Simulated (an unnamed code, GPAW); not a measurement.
# A 10-layer slab of Au(111): simulated STM images

What would a tunnelling microscope show on a 10-layer slab of Au(111)?

Main program and level: GPAW 26.7.0 and the unnamed code; unnamed-code plane waves; slab in vacuum with a dipole correction, relaxation, in the first sound run; inputs show where later runs differ.

Most raw output is cut from this account.

**1. Starting point**

The cell holds 10 atoms: 10 Au. Its edges and angles: a = 2.885 Å, b = 2.885 Å, c = 35.200 Å, α = 90.0°, β = 90.0°, γ = 60.0°. Vacuum lies along c.

**2. Relaxation**

Forces are removed first; all later runs use this geometry. The lowest 5 atoms are held at bulk positions and keep their forces.

input.yaml

```yaml
crystal:
  lattice:
    - [2.8849956672, 0.0, 0.0]
    - [1.4424978336, 2.4984795376, 0.0]
    - [0.0, 0.0, 35.2003018846]
  atoms:
    - { symbol: Au, position: [0.0, 0.0, 0.1988619309] }
    - { symbol: Au, position: [0.3333333333, 0.3333333333, 0.2657815018] }
    - { symbol: Au, position: [0.6666666667, 0.6666666667, 0.3327010727] }
    - { symbol: Au, position: [0.0, 0.0, 0.3996206436] }
    - { symbol: Au, position: [0.3333333333, 0.3333333333, 0.4665402145] }
    - { symbol: Au, position: [0.6666666667, 0.6666666667, 0.5334597855] }
    - { symbol: Au, position: [0.0, 0.0, 0.6003793564] }
    - { symbol: Au, position: [0.3333333333, 0.3333333333, 0.6672989273] }
    - { symbol: Au, position: [0.6666666667, 0.6666666667, 0.7342184982] }
    - { symbol: Au, position: [0.0, 0.0, 0.8011380691] }
kpoints:
  mp_grid: { grid: [13, 13, 1] }
hamiltonian:
  xc: pbe
scf:
  occupations: { method: fermi_dirac, width: 0.1 }
efield:
  axis: 3
  dipole_correction: true
  ramp_width: 0.05
relax:
  f_tol: 0.02
  max_steps: 60
  constraints: [{ sites: [0, 1, 2, 3, 4] }]
output:
  write_potential: true
  write_density: true
  volumetric_format: npy
```

On the command line:

```bash
> dft run input.yaml --threads 2 --pin off --max-ram 4096MiB --backend cpu --events-out ev --progress --plain --runs-dir out
```

Run time: 2.4 min. Hardware: 2 threads of Intel Xeon Platinum 8259CL at 2.50GHz (Skylake/Cascade Lake), shared host; peak memory 1.1 GiB.

Step by step:

| step | energy less that of the first step (eV) | largest force component (eV/Å) |
| --- | --- | --- |
| 1 | 0.0000 | 0.4548 |
| 2 | -0.0530 | 0.2032 |
| 3 | -0.0979 | 0.0438 |
| 4 | -0.1086 | 0.0081 |

Forces are held to the 6 operations that the run works with; a distortion that breaks them can't arise in this run.

The atoms that moved most (Å):

| atom | dx | dy | dz | length |
| --- | --- | --- | --- | --- |
| Au10 | 0.000 | 0.000 | 0.536 | 0.536 |
| Au9 | 0.000 | 0.000 | 0.403 | 0.403 |
| Au8 | 0.000 | 0.000 | 0.315 | 0.315 |
| Au7 | 0.000 | 0.000 | 0.215 | 0.215 |
| Au6 | 0.000 | 0.000 | 0.108 | 0.108 |

Final coordinates:

```
Au
1.0
     2.88500    0.00000    0.00000
     1.44250    2.49848    0.00000
     0.00000    0.00000   35.20030
Au
10
Direct
  0.00000 0.00000 0.19886
  0.33333 0.33333 0.26578
  0.66667 0.66667 0.33270
  0.00000 0.00000 0.39962
  0.33333 0.33333 0.46654
  0.66667 0.66667 0.53651
  0.00000 0.00000 0.60648
  0.33333 0.33333 0.67624
  0.66667 0.66667 0.74567
  0.00000 0.00000 0.81636
```

This step gave:

| Property | Result |
| --- | --- |
| free energy | -131492.6120 eV |
| smearing term TS | 0.09608 eV |
| symmetry operations | 6 |
| upper work function | 5.228 eV |
| lower work function | 5.133 eV |
| dipole along the normal | -0.003793 e·Å |
| dipole field | -0.002705 V/Å |
| vacuum level above | 17.36 eV |
| vacuum level below | 17.27 eV |

The electrostatic potential energy of an electron (with the applied field's), less the Fermi level, planar mean oscillates, so the rows of the table below give means over windows of 2.42 Å about each position, cut where the curve ends. Its maxima inside the range that stand out by 2 % of the span (Å: eV): 8.2: 0.357, 10.6: 0.229, 12.9: 0.210, 15.3: 0.252, 17.6: 0.956, 20.1: 1.04, 22.6: 1.01, 25.1: 0.929, 27.6: 1.28. Its minima: 7.0: -16.9, 9.4: -17.2, 11.7: -17.3, 14.1: -17.3, 16.4: -17.3, 18.9: -17.1, 21.4: -17.1, 23.8: -17.1, 26.3: -17.1, 28.7: -16.8.

Electrostatic potential energy of an electron (with the applied field's), less the Fermi level, planar mean against z; means over each step:

z (Å), electrostatic potential energy of an electron (with the applied field's), less the Fermi level, planar mean (eV) and a bar from the least value:
```
     1.21        5.1 ##############################
     3.63        5.1 ##############################
     6.05       -3.9 ###########
     8.47       -8.8 
    10.89       -8.9 
    13.31       -9.0 
    15.73       -8.8 
    18.15       -8.1 ##
    20.57       -8.0 ##
    22.99       -8.1 ##
    25.41       -8.1 ##
    27.83       -7.6 ###
    30.25        1.2 #####################
    32.67        5.2 ##############################
```

The valence density, planar mean oscillates, so the rows of the table below give means over windows of 2.35 Å about each position, cut where the curve ends. Its maxima inside the range that stand out by 2 % of the span (Å: e/Å³): 7.0: 2.35, 9.4: 2.35, 11.7: 2.36, 14.1: 2.36, 16.4: 2.36, 18.9: 2.35, 21.4: 2.33, 23.8: 2.34, 26.3: 2.36, 28.7: 2.35. Its minima: 8.2: 0.246, 10.6: 0.248, 12.9: 0.248, 15.3: 0.247, 17.6: 0.213, 20.1: 0.211, 22.6: 0.213, 25.1: 0.219, 27.4: 0.203.

Valence density, planar mean against z; means over each step:

| z (Å) | valence density, planar mean (e/Å³) |
| --- | --- |
| 1.18 | 0 |
| 3.53 | 6.9e-4 |
| 5.88 | 0.610 |
| 8.23 | 1.12 |
| 10.58 | 1.12 |
| 12.93 | 1.12 |
| 15.28 | 1.12 |
| 17.63 | 1.01 |
| 19.98 | 1.02 |
| 22.33 | 1.03 |
| 24.68 | 1.05 |
| 27.03 | 1.04 |
| 29.38 | 0.979 |
| 31.73 | 0.00270 |
| 34.08 | 4.5e-6 |

The relaxation lowered the energy of the cell by 0.109 eV.

**3. Plane waves, PBE**

With the geometry fixed, the planar mean of the potential gives the vacuum level on each side.

This step: GPAW, PAW setups; slab in vacuum (GPAW 26.7.0).

run.py

```python
import json
import numpy as np
from ase import Atoms
from ase.dft.stm import STM
from gpaw import GPAW, PW

slab = Atoms(
    ['Au', 'Au', 'Au', 'Au', 'Au', 'Au', 'Au', 'Au', 'Au', 'Au'],
    positions=[
        [0.00000, 0.00000, 7.00000],
        [1.44250, 0.83283, 9.35559],
        [2.88500, 1.66565, 11.71118],
        [0.00000, 0.00000, 14.06677],
        [1.44250, 0.83283, 16.42236],
        [2.88500, 1.66565, 18.88546],
        [0.00000, 0.00000, 21.34826],
        [1.44250, 0.83283, 23.80371],
        [2.88500, 1.66565, 26.24771],
        [0.00000, -0.00000, 28.73621]],
    cell=[[2.885, 0.0, 0.0], [1.4425, 2.49848, 0.0], [0.0, 0.0, 35.2003]],
    pbc=[True, True, False])

slab.calc = GPAW(mode=PW(400), xc='PBE', kpts={'size': (13, 13, 1), 'gamma': True},
                 occupations={'name': 'fermi-dirac', 'width': 0.1}, nbands='140%',
                 convergence={'density': 1e-05}, maxiter=200,
                 poissonsolver={'dipolelayer': 'xy'},
                 symmetry={'tolerance': 1e-3}, txt='slab.txt')
result = {}
energy = slab.get_potential_energy()
fermi = slab.calc.get_fermi_level()
v = slab.calc.get_electrostatic_potential().mean((0, 1)) - fermi
n = slab.calc.get_pseudo_density().mean((0, 1))
L = slab.cell[2, 2]
z = np.arange(len(v)) * L / len(v)
low, high = slab.positions[:, 2].min(), slab.positions[:, 2].max()
below, above = np.interp([low - 4.8, high + 4.8], z, v)
slopes = [np.interp(x, z, np.gradient(v, z)) for x in (low - 4.8, high + 4.8)]
eps = np.array([[slab.calc.get_eigenvalues(k, s) for k in range(len(slab.calc.get_ibz_k_points()))]
                for s in range(slab.calc.get_number_of_spins())]) - fermi
top, bottom = eps[eps < 0].max(), eps[eps > 0].min()
dipole = slab.get_dipole_moment()[2]
print(f'energy {energy:.4f} eV, Fermi level {fermi:.4f} eV, dipole {dipole:.5f} e A')
print(f'potential 4.8 A off the faces, from the Fermi level: lower {below:.4f} eV, upper {above:.4f} eV')
print(f'slope of the potential there: lower {slopes[0]:.5f}, upper {slopes[1]:.5f} eV/A')
print(f'nearest levels on the mesh: {top:.4f} and {bottom:.4f} eV')
print('magnetic moment', round(slab.get_magnetic_moment(), 3))
result.update(energy=energy, fermi=fermi, dipole=dipole, below=below, above=above, slopes=slopes, edges=[top, bottom],
              z=z.tolist(), v=v.tolist(), n=n.tolist(), positions=slab.positions.tolist(),
              forces=slab.get_forces(apply_constraint=False).tolist(), moments=slab.get_magnetic_moments().tolist())

# Images need the states of the whole zone, up to time reversal
slab.calc = slab.calc.fixed_density(symmetry={'point_group': False}, txt='states.txt',
                                    convergence={'bands': 'CBM+2.3'})
stm = STM(slab)
result['stm'] = []
for bias in [-1.5, 2.0]:
    height = high + 4.0
    current = stm.get_averaged_current(bias, height)
    x, y, h = stm.scan(bias, current)
    i, f = divmod(height / L * stm.ldos.shape[2], 1)
    I = abs((1 - f) * stm.ldos[:, :, int(i)] + f * stm.ldos[:, :, int(i) + 1])
    print(f'bias {bias} V: mean current at 4.0 A {current:.4e}, corrugation {np.ptp(h):.4f} A')
    result['stm'].append(dict(bias=bias, current=current, h=(h - high).tolist(), I=I.tolist()))
json.dump(result, open('result.json', 'w'))
```

On the command line:

```bash
> OMP_NUM_THREADS=1 OPENBLAS_NUM_THREADS=2 python run.py
```

Numbers from this step:

```
dipole along the normal                    : -0.004273 e·Å
levels nearest the Fermi level on the mesh : -0.01906, 0.006789 eV from the Fermi level
upper work function                        : 5.223 eV
lower work function                        : 5.128 eV
corrugation -1.5                           : 0.02244 Å
corrugation 2                              : 0.02632 Å
```

The electrostatic potential energy of an electron (without an applied field's), less the Fermi level, planar mean oscillates, so the rows of the table below give means over windows of 2.41 Å about each position, cut where the curve ends. Its maxima inside the range that stand out by 2 % of the span (Å: eV): 8.2: 0.382, 10.6: 0.178, 12.9: 0.203, 15.3: 0.186, 17.7: 0.963, 20.1: 1.04, 22.5: 0.952, 25.0: 0.968, 27.6: 1.31. Its minima: 7.0: -23.3, 9.3: -23.6, 11.7: -23.7, 14.0: -23.7, 16.4: -23.6, 18.9: -23.5, 21.4: -23.5, 23.8: -23.5, 26.3: -23.3, 28.7: -23.2.

Table of electrostatic potential energy of an electron (without an applied field's), less the Fermi level, planar mean by z; means over each step:

| z (Å) | electrostatic potential energy of an electron (without an applied field's), less the Fermi level, planar mean (eV) |
| --- | --- |
| 1.21 | 5.13 |
| 3.62 | 5.11 |
| 6.03 | -4.81 |
| 8.44 | -10.1 |
| 10.85 | -10.3 |
| 13.26 | -10.2 |
| 15.67 | -10.1 |
| 18.08 | -9.24 |
| 20.48 | -9.19 |
| 22.90 | -9.20 |
| 25.30 | -9.25 |
| 27.72 | -8.59 |
| 30.12 | -0.0212 |
| 32.54 | 5.22 |
| 34.95 | 5.22 |

The pseudo valence density, planar mean oscillates, so the rows of the table below give means over windows of 2.51 Å about each position, cut where the curve ends. Its maxima inside the range that stand out by 2 % of the span (Å: e/Å³): 6.9: 1.24, 9.4: 1.26, 11.7: 1.28, 14.0: 1.28, 16.3: 1.25, 18.9: 1.28, 21.4: 1.28, 23.9: 1.25, 26.2: 1.27, 28.7: 1.27. Its minima: 8.2: 0.245, 10.5: 0.250, 13.0: 0.257, 15.3: 0.250, 17.6: 0.213, 20.1: 0.210, 22.6: 0.215, 24.9: 0.224, 27.4: 0.201.

Pseudo valence density, planar mean against z; means over each step:

z (Å), pseudo valence density, planar mean (e/Å³) and a bar:
```
     1.25       0.00 
     3.76       0.00 
     6.27       0.51 ########################
     8.79       0.64 ##############################
    11.29       0.63 ##############################
    13.80       0.63 #############################
    16.31       0.62 #############################
    18.82       0.61 #############################
    21.33       0.61 #############################
    23.84       0.61 #############################
    26.35       0.61 #############################
    28.86       0.59 ############################
    31.37       0.01 
    33.88       0.00
```

Tip height over the top atom over a1 and a2. Sample bias -1.5 V, constant current at the mean current 4.0 Å over the top atom.

Ten even steps from '_' (3.991 Å) to '@' (4.013 Å):
```
@@@@%%**++==--....--==++**%%
######****====------====****
********++====--------====++
++++++++++====----::----====
--========--------::::------
..::::::::::....----------..
......____........--------..
......______......--======--
--::..________..::--========
++==::__________::==++++**++
**++==::________::==++******
##**++==::......::==++**##%%
@@##**++==::....::==++**##@@
@@@@##**++--......--++**##@@
```
Columns: a1 from 0 to 0.929; rows upwards: a2 from 0 to 0.929.

Local density of states summed over the bias window over a1 and a2. Sample bias -1.5 V, constant height 4.0 Å over the top atom.

Ten even steps from '_' (1.27 × 1e-5 arbitrary) to '@' (1.34 × 1e-5 arbitrary):
```
@@@@##****==--::::--==****##
######****==----------==****
**********====--------====**
++++++++++==------::------==
--========--------::::------
..::::::::::..::----------::
................::--------::
......______......----==----
--::..________..::--========
++==::..______..::==++******
**++==::..____..::==++******
##**++==::......::==++**####
@@##**++==::....::==++**##@@
@@@@##**++--......--++**##@@
```
Columns: a1 from 0 to 0.929; rows upwards: a2 from 0 to 0.929.

Tip height over the top atom over a1 and a2. Sample bias 2 V, constant current at the mean current 4.0 Å over the top atom.

Values in Å, 14 rows by 14 columns:
```
4.017 4.017 4.014 4.011 4.006 4.001 3.996 3.993 3.993 3.996 4.001 4.006 4.011 4.014
4.013 4.014 4.013 4.011 4.006 4.001 3.997 3.994 3.993 3.994 3.997 4.001 4.006 4.011
4.009 4.010 4.010 4.009 4.006 4.001 3.997 3.995 3.994 3.994 3.995 3.997 4.001 4.006
4.004 4.005 4.005 4.005 4.004 4.001 3.997 3.995 3.995 3.995 3.995 3.995 3.997 4.001
3.999 4.000 4.000 4.000 4.000 3.999 3.996 3.994 3.994 3.995 3.995 3.994 3.994 3.996
3.994 3.995 3.995 3.995 3.995 3.995 3.994 3.993 3.993 3.994 3.995 3.994 3.993 3.993
3.992 3.992 3.992 3.993 3.993 3.992 3.992 3.992 3.993 3.994 3.995 3.995 3.994 3.993
3.994 3.992 3.991 3.992 3.993 3.992 3.991 3.992 3.994 3.996 3.997 3.997 3.997 3.996
3.999 3.995 3.992 3.992 3.993 3.993 3.992 3.992 3.995 3.999 4.001 4.001 4.001 4.001
4.004 4.000 3.995 3.993 3.993 3.993 3.993 3.993 3.995 4.000 4.004 4.006 4.006 4.006
4.009 4.005 4.000 3.995 3.993 3.992 3.992 3.993 3.995 4.000 4.005 4.009 4.011 4.011
4.013 4.010 4.005 4.000 3.995 3.992 3.991 3.992 3.995 4.000 4.005 4.010 4.013 4.014
4.017 4.014 4.010 4.005 4.000 3.995 3.992 3.992 3.995 4.000 4.005 4.010 4.014 4.017
4.018 4.017 4.013 4.009 4.004 3.999 3.994 3.992 3.994 3.999 4.004 4.009 4.013 4.017
```
Columns: a1 from 0 to 0.929; rows upwards: a2 from 0 to 0.929.

Local density of states summed over the bias window over a1 and a2. Sample bias 2 V, constant height 4.0 Å over the top atom.

Ten even steps from '0' (3.88 × 1e-5 arbitrary) to '9' (4.09 × 1e-5 arbitrary):
```
99875310013578
88875321012357
67765321111235
45554321111123
23333211111111
01111100011100
00000000011110
00000000012221
21000000123333
43100000134555
65310000135677
87531000135788
98753100135789
99864200024689
```
Columns: a1 from 0 to 0.929; rows upwards: a2 from 0 to 0.929.

Force by atom:

| atom | x (eV/Å) | y (eV/Å) | z (eV/Å) | size |
| --- | --- | --- | --- | --- |
| Au1 | 0.000 | 0.000 | -0.575 | 0.575 |
| Au2 | 0.000 | 0.000 | 0.071 | 0.071 |
| Au3 | 0.000 | 0.000 | -0.033 | 0.033 |
| Au4 | 0.000 | 0.000 | -0.008 | 0.008 |
| Au5 | 0.000 | 0.000 | 0.459 | 0.459 |
| Au6 | 0.000 | 0.000 | 0.001 | 0.001 |
| Au7 | 0.000 | 0.000 | -0.004 | 0.004 |
| Au8 | 0.000 | 0.000 | -0.006 | 0.006 |
| Au9 | 0.000 | 0.000 | 0.025 | 0.025 |
| Au10 | 0.000 | 0.000 | 0.070 | 0.070 |

The potential is flat to 3.9e-4 eV/Å where it is read, so the vacuum is wide enough. The geometry is the other program's minimum; here the largest force on a free atom is 0.070 eV/Å.

(Part 1 of 2 ends here.)

[Logs are printed without paths, hosts, clocks, repeated set-up lines and the standing remarks that a program may print on its own settings, such as how far it seeks lower states.]

[Hosts, paths, dates, database ids (printed as entryN), source tags and the programs' standing remarks are cut or masked in the printed files.]
